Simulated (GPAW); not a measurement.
Planning a run of GPAW 26.7.0 on BTe (GaSe-type monolayer). The input:

```python
import json
import numpy as np
from gpaw.mpi import world
from gpaw import GPAW
from gpaw.spinorbit import soc_eigenstates

path = [[0.000000, 0.000000, 0.000000],
    [0.062500, 0.000000, 0.000000],
    [0.125000, 0.000000, 0.000000],
    [0.187500, 0.000000, 0.000000],
    [0.250000, 0.000000, 0.000000],
    [0.312500, 0.000000, 0.000000],
    [0.375000, 0.000000, 0.000000],
    [0.437500, 0.000000, 0.000000],
    [0.500000, 0.000000, 0.000000],
    [0.479167, 0.041667, 0.000000],
    [0.458333, 0.083333, 0.000000],
    [0.437500, 0.125000, 0.000000],
    [0.416667, 0.166667, 0.000000],
    [0.395833, 0.208333, 0.000000],
    [0.375000, 0.250000, 0.000000],
    [0.354167, 0.291667, 0.000000],
    [0.333333, 0.333333, 0.000000],
    [0.291667, 0.291667, 0.000000],
    [0.250000, 0.250000, 0.000000],
    [0.208333, 0.208333, 0.000000],
    [0.166667, 0.166667, 0.000000],
    [0.125000, 0.125000, 0.000000],
    [0.083333, 0.083333, 0.000000],
    [0.041667, 0.041667, 0.000000],
    [0.000000, 0.000000, 0.000000]]
calc = GPAW('gs.gpw').fixed_density(kpts=path,
    symmetry='off',
    nbands=19,
    convergence={'bands': 15},
    txt='bands.txt')
res = {}
kpts = calc.get_ibz_k_points()
res['kpts'] = kpts
res['eigenvalues'] = [calc.get_eigenvalues(kpt=k) for k in range(len(kpts))]
res['n_electrons'] = calc.get_number_of_electrons()
res['soc'] = soc_eigenstates(calc).eigenvalues()

if world.rank == 0:
    with open('result.json', 'w') as f:
        json.dump(res, f, default=lambda x: x.tolist())
```

```sh
mpirun -n 4 gpaw python run.py
```

Estimate wall time and host memory on 4 MPI ranks of Arm Neoverse V1, shared host.

It took 17 s; on shared hardware allow 8.5 s to 34 s. Peak host memory was 0.88 GiB.

[Paths, hosts, dates, memory and timing lines, banners, echoed tables and standing remarks are left out of the program output.]

[Logs are printed without paths, hosts, clocks, repeated set-up lines and the standing remarks that a program may print on its own settings, such as how far it seeks lower states.]

[Runs of the session that timed out or met a known fault of the program may be left out.]

[Hosts, paths, dates, database ids (printed as entryN), source tags and the programs' standing remarks are cut or masked in the printed files.]
